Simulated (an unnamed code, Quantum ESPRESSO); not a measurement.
# Mo(110) under a row of overlayers, part 2 of 7

Which overlayers raise and which lower the work function of Mo(110), and does electronegativity predict it?

Quantum ESPRESSO 7.5; plane-wave DFT, PBE, GBRV ultrasoft pseudopotentials; geometry by the unnamed code with PAW datasets.

So far. Step 2 (Relaxation with the unnamed code, clean face): The relaxation lowers the energy by 5 meV an atom. Held were the atoms numbered 1, 2 and 3; the forces quoted are those on the free ones.

## Step 3: Self-consistent run, clean face

The effective screening medium with bc1 puts vacuum on both sides and removes the images along the normal. The slab must sit about z = 0, symmetry is kept, and the .esm1 file holds the planar potential.

Level of this step: plane-wave DFT, PBE, GBRV ultrasoft pseudopotentials (Quantum ESPRESSO 7.5).

File clean.esm.in:

```
&control
  prefix = 'clean.esm'
  outdir = './out'
  pseudo_dir = './pseudo'
  calculation = 'scf'
  tprnfor = .true.
/
&system
  ibrav = 0
  nat = 5
  ntyp = 1
  ecutwfc = 40
  ecutrho = 200
  occupations = 'smearing'
  smearing = 'mv'
  degauss = 0.02
  assume_isolated = 'esm'
  esm_bc = 'bc1'
/
&electrons
  conv_thr = 1e-07
  mixing_beta = 0.4
  electron_maxstep = 120
  mixing_mode = 'local-TF'
/
ATOMIC_SPECIES
  Mo  95.9500  mo_pbe_v1.uspp.F.UPF
CELL_PARAMETERS angstrom
  2.22738636070000 -1.57500000000000 0.00000000000000
  2.22738636070000 1.57500000000000 0.00000000000000
  0.00000000000000 0.00000000000000 24.90954544300000
ATOMIC_POSITIONS crystal
  Mo  0.000000000000 0.000000000000 -0.177705332315
  Mo  0.500000000000 0.500000000000 -0.088286343615
  Mo  0.000000000000 0.000000000000 0.001132644985
  Mo  0.500000000000 0.500000000000 0.091651296829
  Mo  0.000000000000 -0.000000000000 0.177705332315
K_POINTS automatic
  10 10 1 0 0 0
```

The run is started by

```
$ OMP_NUM_THREADS=1 mpirun -n 4 pw.x -nk 4 -in clean.esm.in > clean.esm.out
```

Log:

```text
Program PWSCF v.7.5 starts
[citation notice left out]

     Parallel version (MPI & OpenMP), running on       4 processor cores
     Number of MPI processes:                 4
     Threads/MPI process:                     1

     MPI processes distributed on     1 nodes
[...]
Current dimensions of program PWSCF are:
     Max number of different atomic species (ntypx) = 10
     Max number of k-points (npk) =  40000
     Max angular momentum in pseudopotentials (lmaxx) =  4
     Message from routine setup:
     using ibrav=0 with symmetry is DISCOURAGED, use correct ibrav instead

     K-points division:     npool     =       4
     Subspace diagonalization in iterative solution of the eigenvalue problem:
     a serial algorithm will be used

     G-vector sticks info
     --------------------
     sticks:   dense  smooth     PW     G-vecs:    dense   smooth      PW
     Sum         399     315     99                56473    40267    7579

     Using Slab Decomposition

     bravais-lattice index     =            0
     lattice parameter (alat)  =       5.1551  a.u.
     unit-cell volume          =    1179.4201 (a.u.)^3
     number of atoms/cell      =            5
     number of atomic types    =            1
     number of electrons       =        70.00
     number of Kohn-Sham states=           42
     kinetic-energy cutoff     =      40.0000  Ry
     charge density cutoff     =     200.0000  Ry
     scf convergence threshold =      1.0E-07
     mixing beta               =       0.4000
     number of iterations used =            8  local-TF  mixing
     Exchange-correlation= SLA  PW   PBE  PBE
                           (   1   4   3   4   0   0   0)

     Effective Screening Medium Method
     =================================
     Boundary Conditions: Vacuum-Slab-Vacuum
     total charge in unit cell        =   0.0000
     grid points for fit at edges     =        4

     celldm(1)=   5.155135  celldm(2)=   0.000000  celldm(3)=   0.000000
     celldm(4)=   0.000000  celldm(5)=   0.000000  celldm(6)=   0.000000

     crystal axes: (cart. coord. in units of alat)
               a(1) = (   0.816497  -0.577350   0.000000 )
               a(2) = (   0.816497   0.577350   0.000000 )
               a(3) = (   0.000000   0.000000   9.131132 )

     reciprocal axes: (cart. coord. in units 2 pi/alat)
               b(1) = (  0.612372 -0.866025  0.000000 )
               b(2) = (  0.612372  0.866025 -0.000000 )
               b(3) = ( -0.000000  0.000000  0.109515 )

     PseudoPot. # 1 for Mo read from file:
     ./pseudo/mo_pbe_v1.uspp.F.UPF
     Pseudo is Ultrasoft + core correction, Zval = 14.0
     Generated by new atomic code, or converted to UPF format
     Using radial grid of  889 points,  6 beta functions with:
                l(1) =   0
                l(2) =   0
                l(3) =   1
                l(4) =   1
                l(5) =   2
                l(6) =   2
     Q(r) pseudized with  6 coefficients,  rinner =    1.000   1.000   1.000
                                                       1.000   1.000

     atomic species   valence    mass     pseudopotential
     Mo               14.00    95.95000     Mo( 1.00)

      4 Sym. Ops. (no inversion) found

   Cartesian axes

     site n.     atom                  positions (alat units)
         1        Mo     tau(   1) = (   0.0000000   0.0000000  -1.6226508  )
         2        Mo     tau(   2) = (   0.8164966   0.0000000  -0.8061542  )
         3        Mo     tau(   3) = (   0.0000000   0.0000000   0.0103423  )
         4        Mo     tau(   4) = (   0.8164966   0.0000000   0.8368801  )
         5        Mo     tau(   5) = (   0.0000000   0.0000000   1.6226508  )

     number of k points=    31  Marzari-Vanderbilt smearing, width (Ry)=  0.0200
                       cart. coord. in units 2pi/alat
        k(    1) = (   0.0000000   0.0000000   0.0000000), wk =   0.0200000
        k(    2) = (   0.0612372   0.0866025   0.0000000), wk =   0.0800000
        k(    3) = (   0.1224745   0.1732051   0.0000000), wk =   0.0800000
        k(    4) = (   0.1837117   0.2598076   0.0000000), wk =   0.0800000
        k(    5) = (   0.2449490   0.3464102   0.0000000), wk =   0.0800000
        k(    6) = (  -0.3061862  -0.4330127   0.0000000), wk =   0.0400000
        k(    7) = (   0.1224745  -0.0000000   0.0000000), wk =   0.0400000
        k(    8) = (   0.1837117   0.0866025   0.0000000), wk =   0.0800000
        k(    9) = (   0.2449490   0.1732051   0.0000000), wk =   0.0800000
        k(   10) = (   0.3061862   0.2598076   0.0000000), wk =   0.0800000
[...]
k(   31) = (  -0.6123724   0.0000000   0.0000000), wk =   0.0200000

     Dense  grid:    56473 G-vectors     FFT dimensions: (  24,  24, 216)

     Smooth grid:    40267 G-vectors     FFT dimensions: (  24,  24, 192)

     Check: negative core charge=   -0.000001

     Initial potential from superposition of free atoms

     starting charge      69.9947, renormalised to      70.0000

     negative rho (up, down):  3.679E-03 0.000E+00
     Starting wfcs are   65 randomized atomic wfcs

     Self-consistent Calculation

     iteration #  1     ecut=    40.00 Ry     beta= 0.40
     Davidson diagonalization with overlap
     ethr =  1.00E-02,  avg # of iterations =  1.1

     negative rho (up, down):  1.535E-03 0.000E+00

     total energy              =    -696.41678034 Ry
     estimated scf accuracy    <       2.05583227 Ry

     iteration #  2     ecut=    40.00 Ry     beta= 0.40
[...]
negative rho (up, down):  3.377E-04 0.000E+00

[...]
total energy              =    -696.42918469 Ry
     estimated scf accuracy    <       0.78411423 Ry

     iteration #  3     ecut=    40.00 Ry     beta= 0.40
[...]
negative rho (up, down):  1.203E-04 0.000E+00

[...]
total energy              =    -696.41736404 Ry
     estimated scf accuracy    <       0.22554871 Ry

     iteration #  4     ecut=    40.00 Ry     beta= 0.40
[...]
c_bands:  2 eigenvalues not converged
     c_bands:  2 eigenvalues not converged
     c_bands:  1 eigenvalues not converged
     c_bands:  1 eigenvalues not converged
[...]
estimated scf accuracy    <       0.02664947 Ry

     iteration # 11     ecut=    40.00 Ry     beta= 0.40
[...]
c_bands:  3 eigenvalues not converged
     c_bands:  1 eigenvalues not converged
[...]
negative rho (up, down):  3.982E-03 0.000E+00

[...]
total energy              =    -696.52130352 Ry
     estimated scf accuracy    <       0.00636184 Ry

     iteration # 12     ecut=    40.00 Ry     beta= 0.40
[...]
c_bands:  1 eigenvalues not converged
     c_bands:  2 eigenvalues not converged
     c_bands:  2 eigenvalues not converged
     c_bands:  3 eigenvalues not converged
[...]
negative rho (up, down):  1.117E-03 0.000E+00

[...]
total energy              =    -696.51759909 Ry
     estimated scf accuracy    <       0.01758596 Ry

     iteration # 13     ecut=    40.00 Ry     beta= 0.40
[...]
c_bands:  1 eigenvalues not converged
[...]
negative rho (up, down):  2.002E-03 0.000E+00

[...]
total energy              =    -696.51663938 Ry
     estimated scf accuracy    <       0.00351274 Ry

     iteration # 14     ecut=    40.00 Ry     beta= 0.40
[...]
c_bands:  1 eigenvalues not converged
[...]
negative rho (up, down):  4.281E-03 0.000E+00

[...]
total energy              =    -696.51521475 Ry
     estimated scf accuracy    <       0.00132511 Ry

[...]
iteration # 21     ecut=    40.00 Ry     beta= 0.40
[...]
negative rho (up, down):  3.716E-03 0.000E+00

[...]
total energy              =    -696.51095907 Ry
     estimated scf accuracy    <       0.00000524 Ry

     iteration # 22     ecut=    40.00 Ry     beta= 0.40
[...]
negative rho (up, down):  3.789E-03 0.000E+00

[...]
total energy              =    -696.51086842 Ry
     estimated scf accuracy    <       0.00000417 Ry

     iteration # 23     ecut=    40.00 Ry     beta= 0.40
[...]
negative rho (up, down):  3.874E-03 0.000E+00

[...]
total energy              =    -696.51063324 Ry
     estimated scf accuracy    <       0.00000164 Ry

     iteration # 24     ecut=    40.00 Ry     beta= 0.40
[...]
negative rho (up, down):  3.853E-03 0.000E+00

[...]
total energy              =    -696.51065625 Ry
     estimated scf accuracy    <       0.00000057 Ry

     iteration # 25     ecut=    40.00 Ry     beta= 0.40
[...]
negative rho (up, down):  3.817E-03 0.000E+00

[...]
total energy              =    -696.51063919 Ry
     estimated scf accuracy    <       0.00000018 Ry

     iteration # 26     ecut=    40.00 Ry     beta= 0.40
[...]
negative rho (up, down):  3.821E-03 0.000E+00

[...]
total energy              =    -696.51055768 Ry
     estimated scf accuracy    <       0.00000021 Ry

     iteration # 27     ecut=    40.00 Ry     beta= 0.40
[...]
negative rho (up, down):  3.824E-03 0.000E+00

[...]
total energy              =    -696.51056231 Ry
     estimated scf accuracy    <       0.00000018 Ry

     iteration # 28     ecut=    40.00 Ry     beta= 0.40
[...]
negative rho (up, down):  3.849E-03 0.000E+00

[...]
End of self-consistent calculation

          k = 0.0000 0.0000 0.0000 (  4987 PWs)   bands (ev):

   -66.0015 -65.9405 -65.8216 -65.6572 -65.6293 -40.5641 -40.3068 -39.8906
   -39.6878 -39.5867 -39.5251 -39.3943 -39.3307 -39.3242 -39.3213 -39.2938
   -39.1741 -39.1465 -39.0406 -39.0297 -11.5810 -10.6683  -9.9221  -9.6409
    -9.5239  -7.9873  -7.6132  -6.9844  -6.4185  -6.2379  -6.1446  -6.0723
    -5.9506  -5.7414  -5.5136  -4.8594  -4.2681  -3.5729  -3.4272  -3.3387
    -3.3223  -3.2205

          k = 0.0612 0.0866 0.0000 (  5010 PWs)   bands (ev):

   -65.9841 -65.9261 -65.8117 -65.6465 -65.6194 -40.5288 -40.2968 -39.9352
   -39.7302 -39.6167 -39.5732 -39.4002 -39.3772 -39.3743 -39.3544 -39.3305
   -39.2243 -39.1914 -39.0816 -39.0699 -11.2661 -10.3735  -9.6228  -9.3381
    -9.2147  -7.9028  -7.5535  -6.9423  -6.5713  -6.4146  -6.3012  -6.1976
    -5.9761  -5.7788  -5.3876  -4.8764  -4.4221  -4.2797  -3.7091  -3.6283
    -3.3200  -3.2978

          k = 0.1225 0.1732 0.0000 (  5028 PWs)   bands (ev):

   -65.9371 -65.8879 -65.7871 -65.6184 -65.5936 -40.4354 -40.2945 -40.0827
   -39.9041 -39.7836 -39.6260 -39.5490 -39.5278 -39.4393 -39.4059 -39.3958
   -39.3220 -39.3042 -39.1145 -39.0980 -10.4635  -9.7326  -8.9851  -8.7583
    -8.5854  -7.7048  -7.4623  -7.1077  -6.8478  -6.7208  -6.5111  -6.4419
    -6.2288  -5.7587  -5.5751  -4.8082  -4.5823  -3.7844  -3.7250  -3.6344
    -3.5447  -3.3047

          k = 0.1837 0.2598 0.0000 (  5057 PWs)   bands (ev):

   -65.8746 -65.8399 -65.7605 -65.5835 -65.5617 -40.3891 -40.3824 -40.2465
   -40.1880 -39.9573 -39.8145 -39.7285 -39.6576 -39.5310 -39.4581 -39.4396
   -39.3748 -39.3105 -39.1266 -39.1072  -9.6660  -9.4505  -8.9729  -8.5184
    -8.4029  -7.6421  -7.5234  -7.3264  -7.1704  -6.8088  -6.5320  -6.1808
    -6.1158  -5.5132  -5.4168  -3.7036  -3.5547  -3.4873  -3.3925  -3.3255
    -3.0948  -2.7957

          k = 0.2449 0.3464 0.0000 (  5070 PWs)   bands (ev):

   -65.8162 -65.7999 -65.7466 -65.5550 -65.5360 -40.5693 -40.5251 -40.4387
   -40.2553 -40.1345 -39.8938 -39.7578 -39.6955 -39.6229 -39.5866 -39.4262
   -39.3492 -39.3285 -39.1331 -39.1123  -9.6472  -9.5971  -9.0942  -8.7671
    -8.3891  -7.9117  -7.8012  -7.4884  -7.4499  -7.1386  -6.3465  -5.6802
    -5.2282  -4.3859  -3.8511  -3.4967  -3.1898  -3.1402  -2.9637  -2.7812
    -2.6757  -2.5182

          k =-0.3062-0.4330 0.0000 (  5048 PWs)   bands (ev):

   -65.7900 -65.7814 -65.7480 -65.5441 -65.5262 -40.6499 -40.5860 -40.5400
   -40.3001 -40.2150 -39.7917 -39.7443 -39.6959 -39.6957 -39.6881 -39.4006
   -39.3658 -39.3241 -39.1364 -39.1136  -9.7662  -9.7180  -9.1372  -8.8970
    -8.4068  -8.0175  -7.8981  -7.6068  -7.5739  -7.3540  -5.9848  -5.3897
    -4.7891  -3.8132  -3.2474  -3.2168  -3.1963  -2.9911  -2.9187  -2.7331
    -2.6478  -2.0426

[...]
the Fermi energy is    -4.6361 ev

!    total energy              =    -696.51052952 Ry
     estimated scf accuracy    <       0.00000002 Ry
     smearing contrib. (-TS)   =      -0.00139751 Ry
     internal energy E=F+TS    =    -696.50913201 Ry

     The total energy is F=E-TS. E is the sum of the following terms:
     one-electron contribution =   16874.72841315 Ry
     hartree contribution      =   -8460.40050888 Ry
     xc contribution           =     -96.58087860 Ry
     ewald contribution        =   -9014.25615769 Ry

     convergence has been achieved in  28 iterations

     negative rho (up, down):  3.849E-03 0.000E+00

     Forces acting on atoms (cartesian axes, Ry/au):

     atom    1 type  1   force =     0.00000000    0.00000000    0.02112696
     atom    2 type  1   force =     0.00000000    0.00000000   -0.02598056
     atom    3 type  1   force =     0.00000000    0.00000000    0.00525034
     atom    4 type  1   force =     0.00000000    0.00000000    0.00081903
     atom    5 type  1   force =     0.00000000    0.00000000   -0.00121123

     Total force =     0.033927     Total SCF correction =     0.001136

[...]
=------------------------------------------------------------------------------=
   JOB DONE.
=------------------------------------------------------------------------------=
[...]
```

Numbers from this step:

| Quantity | Value |
| --- | --- |
| free energy | -9476.5085 eV |
| Fermi energy | -4.636 eV |
| vacuum line at the lower end of the cell, over the Fermi level | 4.698 eV |
| vacuum line at the upper end of the cell, over the Fermi level | 4.574 eV |

The potential energy, planar mean oscillates, so the rows of the table below give means over windows of 2.19 Å about each position, cut where the curve ends. Its maxima inside the range that stand out by 2 % of the span (Å: eV): -3.3: -2.14, -1.0: -2.34, 1.1: -2.06, 3.3: -2.98. Its minima: -4.4: -34.1, -2.2: -34.7, 0.0: -34.6, 2.3: -34.7, 4.4: -34.1.

Electrostatic potential energy of an electron; zero at the Fermi level. The potential energy, planar mean by z; means over each step:

```
 z (Å)  potential energy, planar mean (eV)
-11.35                                4.70
 -9.16                                4.69
 -6.97                                4.29
 -4.79                               -15.2
 -2.60                               -16.4
 -0.41                               -16.4
  1.78                               -16.3
  3.97                               -16.6
  6.16                                1.89
  8.35                                4.56
 10.54                                4.57
```

The vacuum levels are read from the outermost 0.7 Å of the cell on either side.

The run needed 28 iterations to bring the estimated error under 1e-07 Ry; the largest force on any atom, held or free, is 0.67 eV/Å.

Inside the slab this potential holds the local part of the pseudopotentials, which can be repulsive at the nuclei; only its value in the vacuum has a meaning of its own.

(Continued in part 3 of 7.)

[Logs are printed without paths, hosts, clocks, repeated set-up lines and the standing remarks that a program may print on its own settings, such as how far it seeks lower states.]

[Hosts, paths, dates, database ids (printed as entryN), source tags and the programs' standing remarks are cut or masked in the printed files.]

[Maps of the electrostatic potential energy from the unnamed code leave out the sawtooth potential of an applied field or a dipole correction, so their vacuum need not be flat; planar profiles and work functions include it.]
